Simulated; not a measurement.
# What other settings do to the phonons of Ta2C monolayer

Wanted: the effect of changed and faulty phonon settings on Ta2C monolayer.

Main program and level: unnamed code; DFT LDA, scalar-relativistic, plane waves, PAW.

### Step 1. Starting point

The cell holds 3 atoms: 1 C and 2 Ta. Its edges and angles: a = 3.038 Å, b = 3.038 Å, c = 28.600 Å, α = 90.0°, β = 90.0°, γ = 120.0°. Vacuum lies along c.

### Step 2. Modes at Γ

The cell comes from relaxations at this level that are not shown. The zone centre comes first: it holds the modes that light can see, as far as symmetry allows. No field response is asked, since the mesh shows no gap.

input.yaml reads:

```yaml
crystal:
  lattice:
    - [3.0382161745, 0.0, 0.0]
    - [-1.5191080873, 2.6311723893, 0.0]
    - [0.0, 0.0, 28.6]
  atoms:
    - { symbol: C, position: [0.0, 0.0, 0.3496503497] }
    - { symbol: Ta, position: [0.3333333333, 0.6666666667, 0.3915034032] }
    - { symbol: Ta, position: [0.6666666667, 0.3333333333, 0.3077972962] }
  periodic: [true, true, false]
kpoints:
  mp_grid: { grid: [18, 18, 1] }
hamiltonian:
  xc: lda
scf:
  occupations: { method: methfessel_paxton, width: 0.15 }
output:
  eigenvalues: true
phonons:
  method: dfpt
```

Launch:

```
$ dft run input.yaml --threads 8 --pin off --max-ram 14336MiB --backend cpu --events-out ev --progress --plain --runs-dir out
```

Numbers of over 12 decimals in the logs are rounded to 6 here.

Log:

```text
Warning: crystal.symmetry: narrowed to the stabiliser of the run's FFT grids — unitary ops 12 → 6. A phonons.method: dfpt run fills in the rows of the dynamical matrix that it does not solve by its symmetry operations, which is exact only for operations that map its FFT grids onto themselves: filled in by any other, the frequencies could depend on the order in which like atoms are typed, or, by more than the grids' own error, on where the crystal sits among the grids' points. Excluded: 6 operations. The run can therefore solve more perturbations, solve them on more k-points, or both, and cost more. [rest of the remark cut]
Engine: dft, aarch64-unknown-linux-gnu
Pseudopotentials: kind: paw
Pseudopotential: C, paw, valence charge 4, recommended cutoff 420 eV (normal), C.paw
Pseudopotential: Ta, paw, valence charge 13, recommended cutoff 420 eV (normal), Ta.paw
Functional definition: SPW92
  exchange = slater_x
  correlation = pw_c
Crystal: 3 atoms, lattice volume = 228.630 Å³
Basis set: ecut = 420 eV, 4427 PW (Γ), exchange–correlation on 48×48×384 points (8 copies of the dense FFT grid, shifted against one another)
Bands: 19, of which v1, the nominal top of the filled ones, is band 15 counted from 1 (14 counted from 0)
Symmetry: 12 space group operations
k-points: 91 of 324 (irreducible under 2 space group operations, time reversal used)
Non-local potential: C, projectors of the file, l = 0: 2, l = 1: 2, l = 2: 1
Non-local potential: Ta, projectors of the file, l = 0: 3, l = 1: 2, l = 2: 2, l = 3: 1
PAW form: soft (Blöchl's): semilocal exchange-correlation on the pseudo side does not see the compensation charge
PAW frozen core: C, regenerated for the run's functional, and the local potential with it (the file was generated under x = pbe(κ = 0.804, μ = 0.219515), c = pbe(β = 0.066725))
PAW frozen core: Ta, regenerated for the run's functional, and the local potential with it (the file was generated under x = pbe(κ = 0.804, μ = 0.219515), c = pbe(β = 0.066725))
PAW one-centre angular grid: C, 110 points (default); XC on 64 Gauss nodes
PAW one-centre angular grid: Ta, 590 points (default); XC on 64 Gauss nodes
Initial density: superposition of atomic densities (neutral atoms: chi_scale 0, normalization atom), corrected by the library's trained network
Initial wavefunctions: pseudopotential atomic-orbital guess
Functional: x = slater, c = lda
SCF iter   1: F=—  HF=-19607.046816 eV  |F-HF|=—  |Δ(HF+E_count)|=         —  Δρ=4.95e-3  dr2=4.81e-2  ethr=1.77e-3  ⟨swp⟩=11.3  Hψ=14152  notcnv=0
preconditioner: auto → LDOS  [metal: Δε(μ)=0.028 eV  Ē_g=6.523 eV  σ=0.150 eV  W_gap=0.16  n_scr=16 (ndim 8)  ℏωp=9.2 eV  f_vac=0.744  D(μ)=2.04/eV (n_scr^D=10)  β→1.0]
SCF iter   2: F=—  HF=-19607.036409 eV  |F-HF|=—  |Δ(HF+E_count)|=   1.04e-2  S|Δr|=    0.00e0  Δρ=1.41e-3  dr2=4.31e-3  ethr=1.60e-4  ⟨swp⟩=3.8  Hψ=4320  notcnv=0
SCF iter   3: F=—  HF=-19607.036209 eV  |F-HF|=—  |Δ(HF+E_count)|=   2.00e-4  S|Δr|=    0.00e0  Δρ=6.40e-4  dr2=1.84e-3  ethr=1.44e-5  ⟨swp⟩=4.0  Hψ=4269  notcnv=0
SCF iter   4: F=—  HF=-19607.035977 eV  |F-HF|=—  |Δ(HF+E_count)|=   2.32e-4  S|Δr|=    0.00e0  Δρ=2.54e-4  dr2=1.64e-4  ethr=6.13e-6  ⟨swp⟩=2.7  Hψ=2934  notcnv=0
SCF iter   5: F=—  HF=-19607.035942 eV  |F-HF|=—  |Δ(HF+E_count)|=   3.43e-5  S|Δr|=    0.00e0  Δρ=7.89e-5  dr2=1.59e-5  ethr=5.45e-7  ⟨swp⟩=3.9  Hψ=3914  notcnv=0
SCF iter   6: F=—  HF=-19607.035938 eV  |F-HF|=—  |Δ(HF+E_count)|=   4.77e-6  S|Δr|=    0.00e0  Δρ=2.07e-5  dr2=1.32e-6  ethr=5.31e-8  ⟨swp⟩=3.5  Hψ=3617  notcnv=0
SCF iter   7: F=—  HF=-19607.036054 eV  |F-HF|=—  |Δ(HF+E_count)|=   1.17e-4  S|Δr|=    0.00e0  Δρ=4.03e-6  dr2=2.44e-8  ethr=4.41e-9  ⟨swp⟩=4.1  Hψ=4299  notcnv=0
SCF iter   8: F=—  HF=-19607.036054 eV  |F-HF|=—  |Δ(HF+E_count)|=   1.46e-7  S|Δr|=    0.00e0  Δρ=1.24e-6  dr2=2.93e-9  ethr=8.14e-11  ⟨swp⟩=3.8  Hψ=4294  notcnv=0
SCF iter   9: F=—  HF=-19607.036054 eV  |F-HF|=—  |Δ(HF+E_count)|=   2.66e-8  S|Δr|=    0.00e0  Δρ=2.65e-7  dr2=1.43e-10  ethr=9.77e-12  ⟨swp⟩=3.7  Hψ=3816  notcnv=0
SCF iter  10: F=-19607.036054 eV  HF=-19607.036054 eV  |F-HF|=1.31e-10  |Δ(HF+E_count)|=   1.96e-9  S|Δr|=    0.00e0  Δρ=4.47e-8  dr2=4.11e-12  ethr=1.00e-12  ⟨swp⟩=15.1  Hψ=17320  notcnv=0
SCF 1 converged in 10 iterations: F = -19607.036054 eV  dr2 = 4.11e-12
  greatest PAW one-centre occupation: 1.000 electrons in one spin orbital (limit 2), on the Ta atom at site 2 (counted from 0), in its partial waves of l = 0
DFPT response loops at Γ: preconditioner auto → none (partly filled bands, converged f_vac=0.743); β = 0.50; Broyden in place of MSR1
SCF converged after 10 iterations
Stability not checked: this state was not tested for a lower state beside it, because cold or Methfessel-Paxton smearing, or corrected tetrahedra, fill the levels in a way that the test cannot read (fill_not_monotonic; see scf.lower_state_search)
Free energy (F): -19607.036054 eV
Harris-Foulkes:  -19607.036054 eV  (|F-HF|=1.31e-10)
Internal energy: -19607.037488 eV  (E = F + TS)
E sigma→0 (E₀):  -19607.036413 eV
Entropy (-TS):   0.001434 eV (0.478 meV/atom)
Fermi energy:    -5.020659 eV
--- Per-component energies (eV) ---
  E_band       = -901.040476
  E_kinetic    = 824.595142
  E_local      = -59795.401402  (includes V_loc(G=0)·N_el)
  E_nonlocal   = 69.135634
  E_hartree    = 29356.167874
  E_xc         = -481.441994
  E_vxc        = -467.488629  (∫ρ·V_xc dr)
  E_paw        = -16389.930262  (= ΣΔE_a)
  E_vpaw       = -244.216984  (= ΣTr[D̂ρ^β])
  E_aug_tail   = 0.000269  (compensation charges beyond the density's cutoff)
  E_ewald      = 26809.256613
  E_core_change = 0.580638  (= ΣΔE_core)
  E_smearing   = 0.001434  (= −TS)
  E_closure    = 0.000000  (closes the sum)
  Σ components = -19607.036054   (vs F -19607.036054, Δ=0.00e0)
--- Band table (eV; the first three rows and the last of 91) ---
  k-point 0: bands = [... 11 lower, -9.3663, -6.7142, -5.8833, -5.6874, -5.1342, -5.1342, -3.1395, -3.1395]
  k-point 1: bands = [... 11 lower, -9.3475, -6.6671, -5.9673, -5.5986, -5.2417, -5.0537, -3.3396, -3.2042]
  k-point 2: bands = [... 11 lower, -9.3009, -6.5898, -6.1827, -5.5711, -5.3329, -4.8214, -3.5884, -3.2823]
  k-point 90: bands = [... 11 lower, -9.6087, -6.9432, -6.1687, -5.5775, -4.4424, -2.9203, -2.5000, -1.1553]
--- Phonons (Γ-DFPT): 6 representative perturbations + reference, on 91 of 324 k-points (Σ response iterations 33) ---
  ASR residual: 6.745e-5 → 0.000e0 eV/Å²; symmetrization residual: 1.868e-5 eV/Å²
  The last average, over the group as it would stand without the narrowing to the FFT grids, took up to 2.191e-6 eV/Å² of the zone centre's force constants
  ASR residual per site (eV/Å²): 6.75e-5 2.88e-5 2.96e-5
  Γ frequencies (cm⁻¹): 0.00 0.00 0.00 129.03 129.03 206.42 628.57 692.17 692.17
  non-analytic LO–TO correction: not included (Born effective charges unavailable; polar crystals: no LO–TO splitting at Γ)
```

The job ended after 40 s (8 threads of Arm Neoverse V2, shared host; peak memory 1.5 GiB; 4.9 min of CPU time).

The column dr2 measures how far the density is from self-consistency, as an energy; F and HF (Harris–Foulkes) agree once it is small.

Numbers from this step:

```yaml
gap_on_the_k_mesh: 0 eV
sum_rule_residual_before_enforcement: 6.75e-5 eV/Å²
point_group: -3m
area_per_atom: 2.665 Å²
highest_optical_mode_at_the_zone_centre_no_lo_to_term: 692.2 cm⁻¹
lowest_optical_zone_centre_mode: 129.0 cm⁻¹
```

Patterns of degenerate modes are one choice out of their space. The modes at Γ (shares of kinetic energy by element, %):

| mode | frequency (cm⁻¹) | symmetry | C % | Ta % |
| --- | --- | --- | --- | --- |
| 1 | 0.0 | acoustic | 3 | 97 |
| 2 | 0.0 | acoustic | 3 | 97 |
| 3 | 0.0 | acoustic | 3 | 97 |
| 4 | 129.0 | Eg | 0 | 100 |
| 5 | 129.0 | Eg | 0 | 100 |
| 6 | 206.4 | A1g | 0 | 100 |
| 7 | 628.6 | A2u | 97 | 3 |
| 8 | 692.2 | Eu | 97 | 3 |
| 9 | 692.2 | Eu | 97 | 3 |

Displacements in mode 5 (129.0 cm⁻¹), the largest set to 1:
```
C1   0.00  0.00  0.00
Ta2 -0.11 -1.00  0.00
Ta3  0.11  1.00  0.00
```

Displacements in mode 6 (206.4 cm⁻¹), the largest set to 1:
```
C1   0.00  0.00  0.00
Ta2  0.00  0.00 -1.00
Ta3  0.00  0.00  1.00
```

Before it was imposed, the acoustic sum rule was missed by 6.7e-5 eV/Å². Small misses are needed for a sound result but don't prove that mesh and cutoff are converged. The lowest optical mode is real, 129 cm⁻¹.

### Step 3. Response at finite wavevector

Stability and thermal properties need the whole zone. Linear response on a 6×6×1 q mesh gives force constants as far as a supercell of that size would.

input.yaml: that of step 2 with these lines changed.

```diff
@@ -20 +20,10 @@
   method: dfpt
+  qmesh: [6, 6, 1]
+  temperatures: { t_max: 1000, t_step: 50 }
+  qpath:
+    path:
+      - [0.0, 0.0, 0.0]
+      - [0.5, 0.0, 0.0]
+      - [0.33333333, 0.33333333, 0.0]
+      - [0.0, 0.0, 0.0]
+    npoints: 10
```

Log:

```text
[...]
Crystal: 3 atoms, lattice volume = 228.630 Å³
Basis set: ecut = 420 eV, 4427 PW (Γ), exchange–correlation on 48×48×384 points (8 copies of the dense FFT grid, shifted against one another)
Bands: 19, of which v1, the nominal top of the filled ones, is band 15 counted from 1 (14 counted from 0)
Symmetry: 12 space group operations
k-points: 37 of 324 (irreducible under 6 space group operations, time reversal used)
[...]
SCF iter   1: F=—  HF=-19607.046760 eV  |F-HF|=—  |Δ(HF+E_count)|=         —  Δρ=4.95e-3  dr2=4.80e-2  ethr=1.77e-3  ⟨swp⟩=11.2  Hψ=5731  notcnv=0
[...]
SCF iter  10: F=-19607.036054 eV  HF=-19607.036054 eV  |F-HF|=1.86e-10  |Δ(HF+E_count)|=   2.37e-9  S|Δr|=    0.00e0  Δρ=4.67e-8  dr2=4.24e-12  ethr=1.00e-12  ⟨swp⟩=15.3  Hψ=7083  notcnv=0
SCF 1 converged in 10 iterations: F = -19607.036054 eV  dr2 = 4.24e-12
[...]
phonons: the bands overlap, so this run is a metal and interpolates without the dipole-dipole term. If the crystal is really an insulator or semiconductor, its LO-TO splitting is missing
NSCF: frozen V_eff on 37 k-points
WARN: eigensolver did not converge in 8 slots of this pass, the one above among them; of largest residual over every band (k=33): 1 band(s) unlocked (lowest unlocked band 18, counted from 0; max residual 1.91e-4 eV among the unlocked bands, 1.91e-4 eV over every band); of lowest unlocked band (k=6): band 18
[...]
DFPT response loops at q = (0, 0, 0) (fractional): preconditioner auto → none (partly filled bands, converged f_vac=0.743); β = 0.50; Broyden in place of MSR1
[...]
SCF converged after 10 iterations
[...]
Free energy (F): -19607.036054 eV
[...]
Internal energy: -19607.037488 eV  (E = F + TS)
E sigma→0 (E₀):  -19607.036413 eV
Entropy (-TS):   0.001434 eV (0.478 meV/atom)
Fermi energy:    -5.020659 eV
[...]
--- Band table (eV; the first three rows and the last of 37) ---
  k-point 0: bands = [... 11 lower, -9.3663, -6.7142, -5.8833, -5.6874, -5.1342, -5.1342, -3.1395, -3.1395]
  k-point 1: bands = [... 11 lower, -9.3475, -6.6671, -5.9673, -5.5986, -5.2417, -5.0537, -3.3396, -3.2042]
  k-point 2: bands = [... 11 lower, -9.3009, -6.5898, -6.1827, -5.5711, -5.3329, -4.8214, -3.5884, -3.2823]
  k-point 36: bands = [... 11 lower, -9.3332, -6.0485, -5.8974, -5.8974, -4.4977, -2.4805, -2.4805, -1.4010]
--- Phonons (Γ-DFPT): 6 representative perturbations + reference (Σ response iterations 33) ---
  ASR residual: 7.317e-5 → 0.000e0 eV/Å²; symmetrization residual: 1.736e-6 eV/Å²
[...]
ASR residual per site (eV/Å²): 7.32e-5 3.97e-5 3.96e-5
  Γ frequencies (cm⁻¹): 0.00 0.00 0.00 129.03 129.03 206.42 628.57 692.17 692.17
--- Phonons (arbitrary-q DFPT): 7 irreducible q on the 6×6×1 mesh ---
  q = [0.0000, 0.0000, 0.0000] (star 1, of the zone-centre solve; hermiticity 1.70e-7, symmetrization 3.53e-11, taken by the last average 4.75e-8): -0.00 0.00 0.00 129.03 129.03 206.42 628.57 692.17 692.17
  q = [0.0000, 0.1667, 0.0000] (star 6, 9 solved perturbations on 171 of 324 k-point pairs; hermiticity 4.67e-7, symmetrization 1.45e-10, taken by the last average 6.95e-8): 34.74 58.76 106.62 130.09 134.17 200.28 639.55 691.81 709.61
[...]
q = [0.1667, 0.1667, 0.0000] (star 6, 6 solved perturbations in 1485 linear systems a pass and spin channel, the states on 324 of 324 k-point pairs; hermiticity 4.13e-7, symmetrization 1.63e-10, taken by the last average 7.22e-8): 75.88 109.80 131.12 151.05 152.17 197.51 643.88 702.00 715.16
[...]
sum rule: each row above includes the acoustic sum rule's correction from the zone centre's row sums; it moved no ω² by more than (1.29 cm⁻¹)²
  mesh force constants: q→R imaginary residual 2.18e-18; ASR residual 7.317e-5 → 0.000e0 eV/Å²; symmetrization residual 1.066e-14 eV/Å²
  interpolated dispersion: 31 rows × 9 modes
  density of states and harmonic sums: on the 24×24×1 q-mesh, interpolated from the force constants of a 6×6×1 supercell (no non-analytic term)
  largest difference from the sums on the solved wave vectors: F 2.71e-2 eV, S 3.38e-5 and C_V 6.73e-6 eV/K
  zero-point energy: 0.180268 eV/cell   skipped modes (ω ≤ 0): 3   left out of the sums: 5.79e-4 of the cell's modes: C_V's classical limit lies that fraction below 3 k_B per atom; for a crystal, a wire or a layer, F and S can be off by more, and a phonons.interpolated_qmesh denser along its periods is the remedy for the sampling
```

Elapsed: 9.9 min, on 8 threads; peak memory 3 GiB.

This step gave:

* sum-rule residual before enforcement: 7.32e-5 eV/Å²
* lowest frequency on the path: 0 cm⁻¹
* highest frequency on the path or at a solved wavevector: 731.3 cm⁻¹
* mean frequency: 323.3 cm⁻¹
* lowest mode on the q mesh (acoustic modes at Γ apart): 34.74 cm⁻¹
* zero-point energy per atom: 60.09 meV
* heat capacity at 300 K: 19.56 J/(mol atoms K)
* vibrational entropy at 300 K: 26.03 J/(mol atoms K)
* edges of the widest gap between branches, on path and mesh: 206.4, 624.3 cm⁻¹

Frequencies (cm⁻¹) solved at each irreducible wavevector; negative means imaginary. Frequencies by wavevector, by row:

| q in reciprocal lattice units | star | mode 1 | mode 2 | mode 3 | mode 4 | mode 5 | mode 6 | mode 7 | mode 8 | mode 9 |
| --- | --- | --- | --- | --- | --- | --- | --- | --- | --- | --- |
| 0 0 0 | 1 | 0 | 0 | 0 | 129 | 129 | 206.4 | 628.6 | 692.2 | 692.2 |
| 0 0.1667 0 | 6 | 34.7 | 58.8 | 106.6 | 130.1 | 134.2 | 200.3 | 639.5 | 691.8 | 709.6 |
| 0 0.3333 0 | 6 | 95.9 | 119.4 | 140.8 | 144.6 | 165.9 | 198.1 | 634.5 | 692.4 | 727 |
| 0 -0.5 0 | 3 | 116 | 146.8 | 148.1 | 150.5 | 175.2 | 200.4 | 624.3 | 714.7 | 731.3 |
| 0.1667 0.1667 0 | 6 | 75.9 | 109.8 | 131.1 | 151.1 | 152.2 | 197.5 | 643.9 | 702 | 715.2 |
| 0.1667 0.3333 0 | 12 | 113.7 | 138.4 | 143.6 | 159.8 | 173.2 | 197.5 | 642.9 | 712.3 | 727.2 |
| 0.3333 0.3333 0 | 2 | 110.2 | 140.4 | 140.4 | 172.2 | 172.2 | 188.5 | 663.4 | 712.5 | 712.5 |

Symmetry leaves 7 wavevectors to solve. The lowest mode among them, the acoustic zeros apart, lies at q = (0, 0.167, 0) and is real, 34.7 cm⁻¹.

### Step 4. Test: one atom moved

The change under test: one atom moved. Away from rest the second derivatives are not those of a minimum. Against the base run the input also has no q mesh and a cap on SCF iterations.

input.yaml reads:

```yaml
crystal:
  lattice:
    - [3.0382161745, 0.0, 0.0]
    - [-1.5191080873, 2.6311723893, 0.0]
    - [0.0, 0.0, 28.6]
  atoms:
    - { symbol: C, position: [0.0263312402, 0.0, 0.3496503497] }
    - { symbol: Ta, position: [0.3333333333, 0.6666666667, 0.3915034032] }
    - { symbol: Ta, position: [0.6666666667, 0.3333333333, 0.3077972962] }
  periodic: [true, true, false]
kpoints:
  mp_grid: { grid: [18, 18, 1] }
hamiltonian:
  xc: lda
scf:
  occupations: { method: methfessel_paxton, width: 0.15 }
  max_iter: 50
output:
  eigenvalues: true
phonons:
  method: dfpt
```

Log:

```text
Warning: crystal.symmetry: narrowed to the stabiliser of the run's FFT grids — unitary ops 2 → 1. A phonons.method: dfpt run fills in the rows of the dynamical matrix that it does not solve by its symmetry operations, which is exact only for operations that map its FFT grids onto themselves: filled in by any other, the frequencies could depend on the order in which like atoms are typed, or, by more than the grids' own error, on where the crystal sits among the grids' points. Excluded: 1 operation. The run can therefore solve more perturbations, solve them on more k-points, or both, and cost more. [rest of the remark cut]
Engine: dft, aarch64-unknown-linux-gnu
Pseudopotentials: kind: paw
Pseudopotential: C, paw, valence charge 4, recommended cutoff 420 eV (normal), C.paw
Pseudopotential: Ta, paw, valence charge 13, recommended cutoff 420 eV (normal), Ta.paw
Functional definition: SPW92
  exchange = slater_x
  correlation = pw_c
Crystal: 3 atoms, lattice volume = 228.630 Å³
Basis set: ecut = 420 eV, 4427 PW (Γ), exchange–correlation on 48×48×384 points (8 copies of the dense FFT grid, shifted against one another)
Bands: 19, of which v1, the nominal top of the filled ones, is band 15 counted from 1 (14 counted from 0)
Symmetry: 2 space group operations
k-points: 164 of 324 (irreducible under 1 space group operation, time reversal used)
Non-local potential: C, projectors of the file, l = 0: 2, l = 1: 2, l = 2: 1
Non-local potential: Ta, projectors of the file, l = 0: 3, l = 1: 2, l = 2: 2, l = 3: 1
PAW form: soft (Blöchl's): semilocal exchange-correlation on the pseudo side does not see the compensation charge
PAW frozen core: C, regenerated for the run's functional, and the local potential with it (the file was generated under x = pbe(κ = 0.804, μ = 0.219515), c = pbe(β = 0.066725))
PAW frozen core: Ta, regenerated for the run's functional, and the local potential with it (the file was generated under x = pbe(κ = 0.804, μ = 0.219515), c = pbe(β = 0.066725))
PAW one-centre angular grid: C, 110 points (default); XC on 64 Gauss nodes
PAW one-centre angular grid: Ta, 590 points (default); XC on 64 Gauss nodes
Initial density: superposition of atomic densities (neutral atoms: chi_scale 0, normalization atom), corrected by the library's trained network
Initial wavefunctions: pseudopotential atomic-orbital guess
Functional: x = slater, c = lda
SCF iter   1: F=—  HF=-19606.980533 eV  |F-HF|=—  |Δ(HF+E_count)|=         —  Δρ=4.88e-3  dr2=4.62e-2  ethr=1.77e-3  ⟨swp⟩=11.4  Hψ=25767  notcnv=0
preconditioner: auto → LDOS  [metal: Δε(μ)=0.022 eV  Ē_g=6.517 eV  σ=0.150 eV  W_gap=0.12  n_scr=16 (ndim 8)  ℏωp=9.2 eV  f_vac=0.744  D(μ)=2.02/eV (n_scr^D=10)  β→1.0]
SCF iter   2: F=—  HF=-19606.970814 eV  |F-HF|=—  |Δ(HF+E_count)|=   9.72e-3  S|Δr|=    0.00e0  Δρ=1.36e-3  dr2=3.85e-3  ethr=1.54e-4  ⟨swp⟩=3.8  Hψ=7694  notcnv=0
SCF iter   3: F=—  HF=-19606.970614 eV  |F-HF|=—  |Δ(HF+E_count)|=   2.00e-4  S|Δr|=    0.00e0  Δρ=5.73e-4  dr2=1.44e-3  ethr=1.28e-5  ⟨swp⟩=4.0  Hψ=7835  notcnv=0
SCF iter   4: F=—  HF=-19606.970448 eV  |F-HF|=—  |Δ(HF+E_count)|=   1.66e-4  S|Δr|=    0.00e0  Δρ=2.52e-4  dr2=1.79e-4  ethr=4.80e-6  ⟨swp⟩=3.0  Hψ=5705  notcnv=0
SCF iter   5: F=—  HF=-19606.970410 eV  |F-HF|=—  |Δ(HF+E_count)|=   3.85e-5  S|Δr|=    0.00e0  Δρ=7.78e-5  dr2=1.47e-5  ethr=5.95e-7  ⟨swp⟩=3.8  Hψ=6806  notcnv=0
SCF iter   6: F=—  HF=-19606.970409 eV  |F-HF|=—  |Δ(HF+E_count)|=   8.89e-7  S|Δr|=    0.00e0  Δρ=2.02e-5  dr2=1.12e-6  ethr=4.91e-8  ⟨swp⟩=3.5  Hψ=6746  notcnv=0
SCF iter   7: F=—  HF=-19606.970523 eV  |F-HF|=—  |Δ(HF+E_count)|=   1.15e-4  S|Δr|=    0.00e0  Δρ=3.74e-6  dr2=2.49e-8  ethr=3.74e-9  ⟨swp⟩=4.2  Hψ=7622  notcnv=0
SCF iter   8: F=—  HF=-19606.970523 eV  |F-HF|=—  |Δ(HF+E_count)|=   1.42e-7  S|Δr|=    0.00e0  Δρ=1.17e-6  dr2=2.96e-9  ethr=8.29e-11  ⟨swp⟩=4.0  Hψ=7808  notcnv=0
SCF iter   9: F=—  HF=-19606.970523 eV  |F-HF|=—  |Δ(HF+E_count)|=   2.11e-8  S|Δr|=    0.00e0  Δρ=2.88e-7  dr2=1.52e-10  ethr=9.87e-12  ⟨swp⟩=3.8  Hψ=6917  notcnv=0
SCF iter  10: F=-19606.970523 eV  HF=-19606.970523 eV  |F-HF|=2.73e-10  |Δ(HF+E_count)|=   1.75e-9  S|Δr|=    0.00e0  Δρ=6.72e-8  dr2=8.87e-12  ethr=1.00e-12  ⟨swp⟩=15.7  Hψ=32648  notcnv=0
SCF 1 converged in 10 iterations: F = -19606.970523 eV  dr2 = 8.87e-12
[...]
DFPT response loops at Γ: preconditioner auto → none (partly filled bands, converged f_vac=0.743); β = 0.50; Broyden in place of MSR1
```

Run time: 72 s. Hardware: 8 threads; peak memory 2.3 GiB.

The run was cut off at the time limit after its SCF cycle had converged; no result of it is taken.

The program's message: “Warning: render”

The fault put into the input: an atom off its rest position.

(Continued in part 2 of 2.)

[Logs are printed without paths, hosts, clocks, repeated set-up lines and the standing remarks that a program may print on its own settings, such as how far it seeks lower states.]

[Hosts, paths, dates, database ids (printed as entryN), source tags and the programs' standing remarks are cut or masked in the printed files.]
